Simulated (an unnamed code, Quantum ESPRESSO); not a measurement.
# Pt(100), 5 layers against a metal electrode, part 4 of 5

How does the Fermi level of Pt(100), 5 layers move as charge is added against a counter-electrode?

Quantum ESPRESSO 7.5; plane-wave DFT, PBE, GBRV ultrasoft pseudopotentials; geometry by the unnamed code with PAW datasets.

So far. Step 8 (Self-consistent run: charge 0.0461 e): The electrode's potential over the Fermi level goes from 8.676 to 11.685 eV, the far face's from 5.693 to 5.690 eV. Step 8 (Self-consistent run: charge 0.0461 e): Gauss's law asks for a slope of 180.95 q/A = 1.086 eV/Å in the gap; the run gives 1.085.

### Step 10. Self-consistent run: constant Fermi level -4.5 eV

GC-SCF turns the question round: the Fermi level is set (gcscf_mu, against the electrode) and the charge is found.

Contents of mu0.in:

```
&control
  prefix = 'mu0'
  outdir = './out'
  pseudo_dir = './pseudo'
  calculation = 'scf'
  tprnfor = .true.
/
&system
  ibrav = 0
  nat = 5
  ntyp = 1
  ecutwfc = 40
  ecutrho = 200
  occupations = 'smearing'
  smearing = 'mv'
  degauss = 0.02
  assume_isolated = 'esm'
  esm_bc = 'bc3'
  lgcscf = .true.
  gcscf_mu = -4.5
  gcscf_conv_thr = 0.001
/
&electrons
  conv_thr = 1e-09
  mixing_beta = 0.2
  electron_maxstep = 160
  mixing_mode = 'TF'
  diagonalization = 'rmm-davidson'
  diago_rmm_conv = .false.
  diago_full_acc = .true.
/
ATOMIC_SPECIES
  Pt  195.0840  pt_pbe_v1.4.uspp.F.UPF
CELL_PARAMETERS angstrom
  2.77185858230000 0.00000000000000 0.00000000000000
  0.00000000000000 2.77185858230000 0.00000000000000
  0.00000000000000 0.00000000000000 22.84000000000000
ATOMIC_POSITIONS crystal
  Pt  0.000000000000 0.000000000000 -0.151450503044
  Pt  0.500000000000 0.500000000000 -0.065636142344
  Pt  0.000000000000 0.000000000000 0.020178218456
  Pt  0.500000000000 0.500000000000 0.108539365081
  Pt  -0.000000000000 0.000000000000 0.195233340172
K_POINTS automatic
  10 10 1 0 0 0
```

On the command line:

```sh
$ OMP_NUM_THREADS=1 mpirun -n 4 pw.x -nk 4 -in mu0.in > mu0.out
```

What it wrote:

```text
[banner, memory and clock lines left out]
Program PWSCF v.7.5 starts
[citation notice left out]

[...]
Message from routine iosys:
[...]
Message from routine setup:
[...]
bravais-lattice index     =            0
     lattice parameter (alat)  =       5.2381  a.u.
     unit-cell volume          =    1184.2267 (a.u.)^3
     number of atoms/cell      =            5
     number of atomic types    =            1
     number of electrons       =        80.00
     number of Kohn-Sham states=           48
     kinetic-energy cutoff     =      40.0000  Ry
     charge density cutoff     =     200.0000  Ry
     scf convergence threshold =      1.0E-09
     mixing beta               =       0.2000
     number of iterations used =            8  TF        mixing
     Exchange-correlation=  SLA  PW   PBX  PBC
                           (   1   4   3   4   0   0   0)

     Effective Screening Medium Method
     Boundary Conditions: Vacuum-Slab-Metal
     total charge in unit cell        =   0.0000
     grid points for fit at edges     =        4

     >>>>> Grand-Canonical SCF is activated <<<<<
     Initial Total Charge  =     0.000000 e
     Target Fermi Energy   =    -4.500000 eV
     Thr. of Fermi Energy  =     0.001000 eV
     Wave-shift of Kerker  =     0.400000 bohr^-1
     Wave-shift of Hartree =     1.500000 bohr^-1
     Mixing Rate of Fermi  =     0.050000

[...]
PseudoPot. # 1 for Pt read from file:
     ./pseudo/pt_pbe_v1.4.uspp.F.UPF
     Pseudo is Ultrasoft + core correction, Zval = 16.0
     Generated by new atomic code, or converted to UPF format
     Using radial grid of  985 points,  6 beta functions with:
                l(1) =   0
                l(2) =   0
                l(3) =   1
                l(4) =   1
                l(5) =   2
                l(6) =   2
     Q(r) pseudized with  8 coefficients,  rinner =    1.300   1.300   1.300
                                                       1.300   1.300

     atomic species   valence    mass     pseudopotential
     Pt               16.00   195.08400     Pt( 1.00)

      8 Sym. Ops. (no inversion) found

[...]
number of k points=    21  Marzari-Vanderbilt smearing, width (Ry)=  0.0200
[...]
Dense  grid:    56591 G-vectors     FFT dimensions: (  24,  24, 200)

     Smooth grid:    40585 G-vectors     FFT dimensions: (  24,  24, 180)

     Initial potential from superposition of free atoms

     starting charge      77.4999, renormalised to      80.0000

     negative rho (up, down):  9.707E-01 0.000E+00
     Starting wfcs are   60 randomized atomic wfcs

     Self-consistent Calculation

     iteration #  1     ecut=    40.00 Ry     beta= 0.20
     Davidson diagonalization with overlap
     ethr =  1.00E-05,  avg # of iterations = 85.9

     negative rho (up, down):  9.297E-01 0.000E+00

     total energy              =   -1053.16215776 Ry
     estimated scf accuracy    <       3.26547498 Ry

     total charge of GC-SCF    =       0.02814640 e
     the Fermi energy          =       0.60315450 eV
                        (error :       5.10315450 eV)

     iteration #  2     ecut=    40.00 Ry     beta= 0.20
[...]
negative rho (up, down):  9.163E-01 0.000E+00

[...]
total energy              =   -1052.24571946 Ry
     estimated scf accuracy    <       1.72361899 Ry

     total charge of GC-SCF    =       0.01640519 e
     the Fermi energy          =      -7.52156336 eV
                        (error :       3.02156336 eV)

     iteration #  3     ecut=    40.00 Ry     beta= 0.20
     RMM-DIIS diagonalization
     c_bands:  3 eigenvalues not converged
     c_bands:  3 eigenvalues not converged
     c_bands:  3 eigenvalues not converged
     c_bands:  4 eigenvalues not converged
     c_bands:  4 eigenvalues not converged
     c_bands:  1 eigenvalues not converged
[...]
negative rho (up, down):  9.033E-01 0.000E+00

[...]
total energy              =   -1053.04981885 Ry
     estimated scf accuracy    <       2.69813130 Ry

     total charge of GC-SCF    =       0.01921075 e
     the Fermi energy          =      -1.28850377 eV
                        (error :       3.21149623 eV)

     iteration #  4     ecut=    40.00 Ry     beta= 0.20
     RMM-DIIS diagonalization
     c_bands:  2 eigenvalues not converged
     c_bands:  1 eigenvalues not converged
     c_bands:  2 eigenvalues not converged
     c_bands:  1 eigenvalues not converged
     c_bands:  1 eigenvalues not converged
[...]
negative rho (up, down):  8.898E-01 0.000E+00

[...]
total energy              =   -1053.51696641 Ry
     estimated scf accuracy    <       0.69374759 Ry

     total charge of GC-SCF    =       0.01152259 e
     the Fermi energy          =      -4.78994792 eV
                        (error :       0.28994792 eV)

     iteration #  5     ecut=    40.00 Ry     beta= 0.20
[...]
negative rho (up, down):  8.885E-01 0.000E+00

[...]
total energy              =   -1053.31587209 Ry
     estimated scf accuracy    <       0.51267326 Ry

     total charge of GC-SCF    =       0.00636083 e
     the Fermi energy          =      -3.74906826 eV
                        (error :       0.75093174 eV)

     iteration #  6     ecut=    40.00 Ry     beta= 0.20
     RMM-DIIS diagonalization
[...]
negative rho (up, down):  8.902E-01 0.000E+00

[...]
total energy              =   -1053.39812143 Ry
     estimated scf accuracy    <       0.12142766 Ry

     total charge of GC-SCF    =       0.00598620 e
     the Fermi energy          =      -4.55407099 eV
                        (error :       0.05407099 eV)

[...]
iteration # 37     ecut=    40.00 Ry     beta= 0.20
     RMM-DIIS diagonalization
     c_bands:  1 eigenvalues not converged
     c_bands:  1 eigenvalues not converged
     c_bands:  1 eigenvalues not converged
     c_bands:  2 eigenvalues not converged
[...]
negative rho (up, down):  9.038E-01 0.000E+00

[...]
total energy              =   -1053.34292458 Ry
     estimated scf accuracy    <          8.8E-09 Ry

     total charge of GC-SCF    =      -0.00950319 e
     the Fermi energy          =      -4.49989310 eV
                        (error :       0.00010690 eV)

     iteration # 38     ecut=    40.00 Ry     beta= 0.20
     RMM-DIIS diagonalization
     c_bands:  1 eigenvalues not converged
     c_bands:  1 eigenvalues not converged
     c_bands:  1 eigenvalues not converged
     c_bands:  2 eigenvalues not converged
     c_bands:  1 eigenvalues not converged
[...]
negative rho (up, down):  9.038E-01 0.000E+00

[...]
total energy              =   -1053.34289833 Ry
     estimated scf accuracy    <          1.4E-09 Ry

     total charge of GC-SCF    =      -0.00950634 e
     the Fermi energy          =      -4.49994751 eV
                        (error :       0.00005249 eV)

     iteration # 39     ecut=    40.00 Ry     beta= 0.20
     RMM-DIIS diagonalization
     c_bands:  1 eigenvalues not converged
     c_bands:  1 eigenvalues not converged
     c_bands:  1 eigenvalues not converged
     c_bands:  1 eigenvalues not converged
[...]
negative rho (up, down):  9.038E-01 0.000E+00

[...]
total energy              =   -1053.34275057 Ry
     estimated scf accuracy    <          1.7E-09 Ry

     total charge of GC-SCF    =      -0.00950462 e
     the Fermi energy          =      -4.50001320 eV
                        (error :       0.00001320 eV)

     iteration # 40     ecut=    40.00 Ry     beta= 0.20
[...]
negative rho (up, down):  9.038E-01 0.000E+00

[...]
End of self-consistent calculation

          k = 0.0000 0.0000 0.0000 (  5103 PWs)   bands (ev):

   -57.4754 -57.3041 -57.2338 -57.2338 -57.1645 -57.1499 -57.1499 -57.0817
   -57.0817 -56.5506 -56.5506 -56.5216 -56.5216 -56.4644 -56.4306 -14.1336
   -12.8444 -11.5114 -10.9766 -10.8239 -10.6946 -10.2169  -9.4490  -8.6963
    -8.3680  -7.9244  -7.9244  -7.1552  -7.1111  -7.1111  -6.7517  -6.2551
    -6.0738  -6.0072  -6.0072  -5.9048  -5.4690  -4.9864  -4.8483  -4.8483
    -4.4657  -4.3726  -4.1939  -4.1939  -3.8682  -2.6805   0.0738   0.9523

          k = 0.0000 0.1000 0.0000 (  5101 PWs)   bands (ev):

   -57.4689 -57.3204 -57.2401 -57.2292 -57.1952 -57.1488 -57.1474 -57.1043
   -57.0810 -56.5738 -56.5490 -56.5448 -56.5200 -56.4624 -56.4286 -13.8769
   -12.6206 -11.3187 -10.7965 -10.6462 -10.5070 -10.0517  -9.3325  -8.6340
    -8.2364  -7.9893  -7.8655  -7.6571  -7.1662  -7.1620  -6.6482  -6.4326
    -6.2921  -6.2513  -5.9663  -5.4703  -5.4294  -5.4114  -5.3676  -4.6855
    -4.6720  -4.6295  -4.4810  -4.1518  -3.0284  -1.6217   0.2748   1.1757

[...]
the Fermi energy is    -4.5000 ev

!    total energy              =   -1053.34264832 Ry
     estimated scf accuracy    <          7.8E-10 Ry

!    total charge of GC-SCF    =      -0.00948616 e
     smearing contrib. (-TS)   =       0.00050677 Ry
     internal energy E=F+TS    =   -1053.34315509 Ry

     The total energy is F=E-TS. E is the sum of the following terms:
     one-electron contribution = -103135.63349784 Ry
     hartree contribution      =   51561.93325860 Ry
     xc contribution           =    -284.34819379 Ry
     ewald contribution        =   50804.70214045 Ry
     pot.stat. contrib. (-muN) =       0.00313749 Ry

     convergence has been achieved in  40 iterations

     negative rho (up, down):  9.038E-01 0.000E+00

     Forces acting on atoms (cartesian axes, Ry/au):

     atom    1 type  1   force =     0.00000000    0.00000000   -0.00426886
     atom    2 type  1   force =     0.00000000    0.00000000   -0.00820984
     atom    3 type  1   force =     0.00000000    0.00000000    0.01463536
     atom    4 type  1   force =     0.00000000    0.00000000   -0.00095027
     atom    5 type  1   force =     0.00000000    0.00000000   -0.00122152

     Total force =     0.017384     Total SCF correction =     0.002084
     SCF correction compared to forces is large: reduce conv_thr to get better values

[...]
```

Numbers from this step:

| Quantity | Value |
| --- | --- |
| Fermi energy | -4.5 eV |
| charge found by GC-SCF | -0.009486 e |
| vacuum line at the lower end of the cell, over the Fermi level | 5.677 eV |
| slope of the potential above | -0.2232 eV/Å |
| vacuum line at the upper end of the cell, over the Fermi level | 4.500 eV |

The potential energy, planar mean oscillates, so the rows of the table below give means over windows of 2 Å about each position, cut where the curve ends. Its maxima inside the range that stand out by 2 % of the span (Å: eV): -2.5: -2.36, -0.6: -2.77, 1.5: -1.97, 3.4: -2.15, 6.8: 5.43. Its minima: -3.4: -20.9, -1.5: -21.4, 0.5: -21.4, 2.5: -21.2, 4.5: -20.9.

Electrostatic potential energy of an electron; zero at the Fermi level. Table of potential energy, planar mean by z; means over each step:

| z (Å) | potential energy, planar mean (eV) |
| --- | --- |
| -10.42 | 5.68 |
| -8.42 | 5.68 |
| -6.42 | 5.63 |
| -4.42 | -3.68 |
| -2.42 | -12.3 |
| -0.42 | -12.6 |
| 1.58 | -11.8 |
| 3.58 | -12.0 |
| 5.58 | -1.58 |
| 7.58 | 5.32 |
| 9.58 | 4.91 |

Gauss's law asks for a slope of 180.95 q/A = -0.223 eV/Å in the gap; the run gives -0.223.

### Step 11. Self-consistent run: constant Fermi level -5.0 eV

mu1.in is the input of step 10 with these lines changed:

```diff
@@ -1,3 +1,3 @@
 &control
-  prefix = 'mu0'
+  prefix = 'mu1'
   outdir = './out'
@@ -19,3 +19,3 @@
   lgcscf = .true.
-  gcscf_mu = -4.5
+  gcscf_mu = -5.0
   gcscf_conv_thr = 0.001
```

On the command line:

```sh
$ OMP_NUM_THREADS=1 mpirun -n 4 pw.x -nk 4 -in mu1.in > mu1.out
```

What it wrote:

```text
[banner, memory and clock lines left out]
Program PWSCF v.7.5 starts
[...]
Message from routine iosys:
[...]
Message from routine setup:
[...]
number of electrons       =        80.00
     number of Kohn-Sham states=           48
     kinetic-energy cutoff     =      40.0000  Ry
     charge density cutoff     =     200.0000  Ry
[...]
number of k points=    21  Marzari-Vanderbilt smearing, width (Ry)=  0.0200
[...]
Dense  grid:    56591 G-vectors     FFT dimensions: (  24,  24, 200)
[...]
negative rho (up, down):  9.707E-01 0.000E+00
     Starting wfcs are   60 randomized atomic wfcs
[...]
negative rho (up, down):  9.295E-01 0.000E+00
[...]
estimated scf accuracy    <       3.30490224 Ry
[...]
the Fermi energy          =       0.57815450 eV
[...]
negative rho (up, down):  9.164E-01 0.000E+00
[...]
estimated scf accuracy    <       1.80506631 Ry
[...]
the Fermi energy          =      -7.95606234 eV
[...]
negative rho (up, down):  9.031E-01 0.000E+00
[...]
estimated scf accuracy    <       2.69918658 Ry
[...]
the Fermi energy          =      -1.69407098 eV
[...]
negative rho (up, down):  8.893E-01 0.000E+00
[...]
estimated scf accuracy    <       0.70487007 Ry
[...]
the Fermi energy          =      -5.22165679 eV
[...]
negative rho (up, down):  8.874E-01 0.000E+00
[...]
estimated scf accuracy    <       0.53575191 Ry
[...]
the Fermi energy          =      -4.16948660 eV
[...]
negative rho (up, down):  8.893E-01 0.000E+00
[...]
estimated scf accuracy    <       0.13353969 Ry
[...]
the Fermi energy          =      -5.03385347 eV
[...]
negative rho (up, down):  9.045E-01 0.000E+00
[...]
estimated scf accuracy    <       0.11632065 Ry
[...]
the Fermi energy          =      -5.00521989 eV
[...]
negative rho (up, down):  9.034E-01 0.000E+00
[...]
estimated scf accuracy    <       0.06876205 Ry
[...]
the Fermi energy          =      -4.89189989 eV
[...]
negative rho (up, down):  9.083E-01 0.000E+00
[...]
estimated scf accuracy    <       0.01503392 Ry
[...]
the Fermi energy          =      -5.07394082 eV
[...]
negative rho (up, down):  9.098E-01 0.000E+00
[...]
estimated scf accuracy    <       0.02763100 Ry
[...]
the Fermi energy          =      -4.81689937 eV
[...]
negative rho (up, down):  9.143E-01 0.000E+00
[...]
estimated scf accuracy    <       0.00302072 Ry
[...]
the Fermi energy          =      -5.10908245 eV
[...]
negative rho (up, down):  9.164E-01 0.000E+00
[...]
estimated scf accuracy    <       0.00966209 Ry
[...]
the Fermi energy          =      -4.86545703 eV
[...]
negative rho (up, down):  9.152E-01 0.000E+00
[...]
estimated scf accuracy    <       0.00234198 Ry
[...]
the Fermi energy          =      -5.01401355 eV
[...]
negative rho (up, down):  9.145E-01 0.000E+00
[...]
estimated scf accuracy    <       0.00045119 Ry
[...]
the Fermi energy          =      -5.02293726 eV
[...]
negative rho (up, down):  9.139E-01 0.000E+00
[...]
estimated scf accuracy    <       0.00012159 Ry
[...]
the Fermi energy          =      -5.02924063 eV
[...]
negative rho (up, down):  9.122E-01 0.000E+00
[...]
estimated scf accuracy    <       0.00020417 Ry
[...]
the Fermi energy          =      -5.03101866 eV
[...]
negative rho (up, down):  9.106E-01 0.000E+00
[...]
estimated scf accuracy    <       0.00002713 Ry
[...]
the Fermi energy          =      -5.00266861 eV
[...]
negative rho (up, down):  9.102E-01 0.000E+00
[...]
estimated scf accuracy    <       0.00002845 Ry
[...]
the Fermi energy          =      -5.00260938 eV
[...]
negative rho (up, down):  9.087E-01 0.000E+00
[...]
estimated scf accuracy    <       0.00000800 Ry
[...]
the Fermi energy          =      -5.01009872 eV
[...]
negative rho (up, down):  9.083E-01 0.000E+00
[...]
estimated scf accuracy    <       0.00001470 Ry
[...]
the Fermi energy          =      -5.01724290 eV
[...]
negative rho (up, down):  9.078E-01 0.000E+00
[...]
estimated scf accuracy    <       0.00002546 Ry
[...]
the Fermi energy          =      -4.99850184 eV
[...]
negative rho (up, down):  9.073E-01 0.000E+00
[...]
estimated scf accuracy    <       0.00000323 Ry
[...]
the Fermi energy          =      -5.00910253 eV
[...]
negative rho (up, down):  9.067E-01 0.000E+00
[...]
estimated scf accuracy    <       0.00000409 Ry
[...]
the Fermi energy          =      -5.00779887 eV
[...]
negative rho (up, down):  9.060E-01 0.000E+00
[...]
estimated scf accuracy    <       0.00000063 Ry
[...]
the Fermi energy          =      -5.00488794 eV
[...]
negative rho (up, down):  9.056E-01 0.000E+00
[...]
estimated scf accuracy    <       0.00000035 Ry
[...]
the Fermi energy          =      -5.00322236 eV
[...]
negative rho (up, down):  9.051E-01 0.000E+00
[...]
estimated scf accuracy    <       0.00000023 Ry
[...]
the Fermi energy          =      -5.00333000 eV
[...]
negative rho (up, down):  9.048E-01 0.000E+00
[...]
estimated scf accuracy    <       0.00000024 Ry
[...]
the Fermi energy          =      -5.00233325 eV
[...]
negative rho (up, down):  9.047E-01 0.000E+00
[...]
estimated scf accuracy    <       0.00000011 Ry
[...]
the Fermi energy          =      -5.00200352 eV
[...]
negative rho (up, down):  9.046E-01 0.000E+00
[...]
estimated scf accuracy    <       0.00000011 Ry
[...]
the Fermi energy          =      -5.00148855 eV
[...]
negative rho (up, down):  9.044E-01 0.000E+00
[...]
estimated scf accuracy    <       0.00000005 Ry
[...]
the Fermi energy          =      -5.00169226 eV
[...]
negative rho (up, down):  9.042E-01 0.000E+00
[...]
estimated scf accuracy    <       0.00000005 Ry
[...]
the Fermi energy          =      -5.00099231 eV
[...]
negative rho (up, down):  9.042E-01 0.000E+00
[...]
estimated scf accuracy    <       0.00000002 Ry
[...]
the Fermi energy          =      -5.00085979 eV
[...]
negative rho (up, down):  9.041E-01 0.000E+00
[...]
estimated scf accuracy    <       0.00000002 Ry
[...]
the Fermi energy          =      -5.00083152 eV
[...]
negative rho (up, down):  9.040E-01 0.000E+00
[...]
estimated scf accuracy    <       0.00000003 Ry
[...]
the Fermi energy          =      -5.00021188 eV
[...]
negative rho (up, down):  9.039E-01 0.000E+00
[...]
estimated scf accuracy    <          9.1E-09 Ry
[...]
the Fermi energy          =      -5.00028439 eV
[...]
negative rho (up, down):  9.039E-01 0.000E+00
[...]
estimated scf accuracy    <          7.6E-09 Ry
[...]
the Fermi energy          =      -5.00022338 eV
[...]
negative rho (up, down):  9.038E-01 0.000E+00
[...]
estimated scf accuracy    <       0.00000003 Ry
[...]
the Fermi energy          =      -4.99963969 eV
[...]
negative rho (up, down):  9.038E-01 0.000E+00
[...]
estimated scf accuracy    <       0.00000001 Ry
[...]
the Fermi energy          =      -4.99969856 eV
[...]
negative rho (up, down):  9.038E-01 0.000E+00
[...]
estimated scf accuracy    <          3.9E-09 Ry
[...]
the Fermi energy          =      -4.99997386 eV
[...]
negative rho (up, down):  9.038E-01 0.000E+00
[...]
estimated scf accuracy    <          1.4E-09 Ry
[...]
the Fermi energy          =      -4.99996168 eV
[...]
negative rho (up, down):  9.038E-01 0.000E+00
[...]
the Fermi energy is    -4.9999 ev
!    total energy              =   -1053.34236814 Ry
     estimated scf accuracy    <          9.7E-10 Ry
!    total charge of GC-SCF    =      -0.00554238 e
     smearing contrib. (-TS)   =       0.00049723 Ry
     internal energy E=F+TS    =   -1053.34286537 Ry
[...]
one-electron contribution = -103132.67074904 Ry
     hartree contribution      =   51558.97012476 Ry
     xc contribution           =    -284.34641832 Ry
     ewald contribution        =   50804.70214045 Ry
[...]
convergence has been achieved in  41 iterations
     negative rho (up, down):  9.038E-01 0.000E+00
[...]
Total force =     0.017422     Total SCF correction =     0.002560
[...]
```

Read from the output:

- Fermi energy: -5.000 eV
- charge found by GC-SCF: -0.005542 e
- vacuum line at the lower end of the cell, over the Fermi level: 5.671 eV
- slope of the potential above: -0.1304 eV/Å
- vacuum line at the upper end of the cell, over the Fermi level: 5.000 eV

Gauss's law asks for a slope of 180.95 q/A = -0.131 eV/Å in the gap; the run gives -0.130.

(Part 4 of 5 ends here.)

[Logs are printed without paths, hosts, clocks, repeated set-up lines and the standing remarks that a program may print on its own settings, such as how far it seeks lower states.]

[Hosts, paths, dates, database ids (printed as entryN), source tags and the programs' standing remarks are cut or masked in the printed files.]

[Maps of the electrostatic potential energy from the unnamed code leave out the sawtooth potential of an applied field or a dipole correction, so their vacuum need not be flat; planar profiles and work functions include it.]
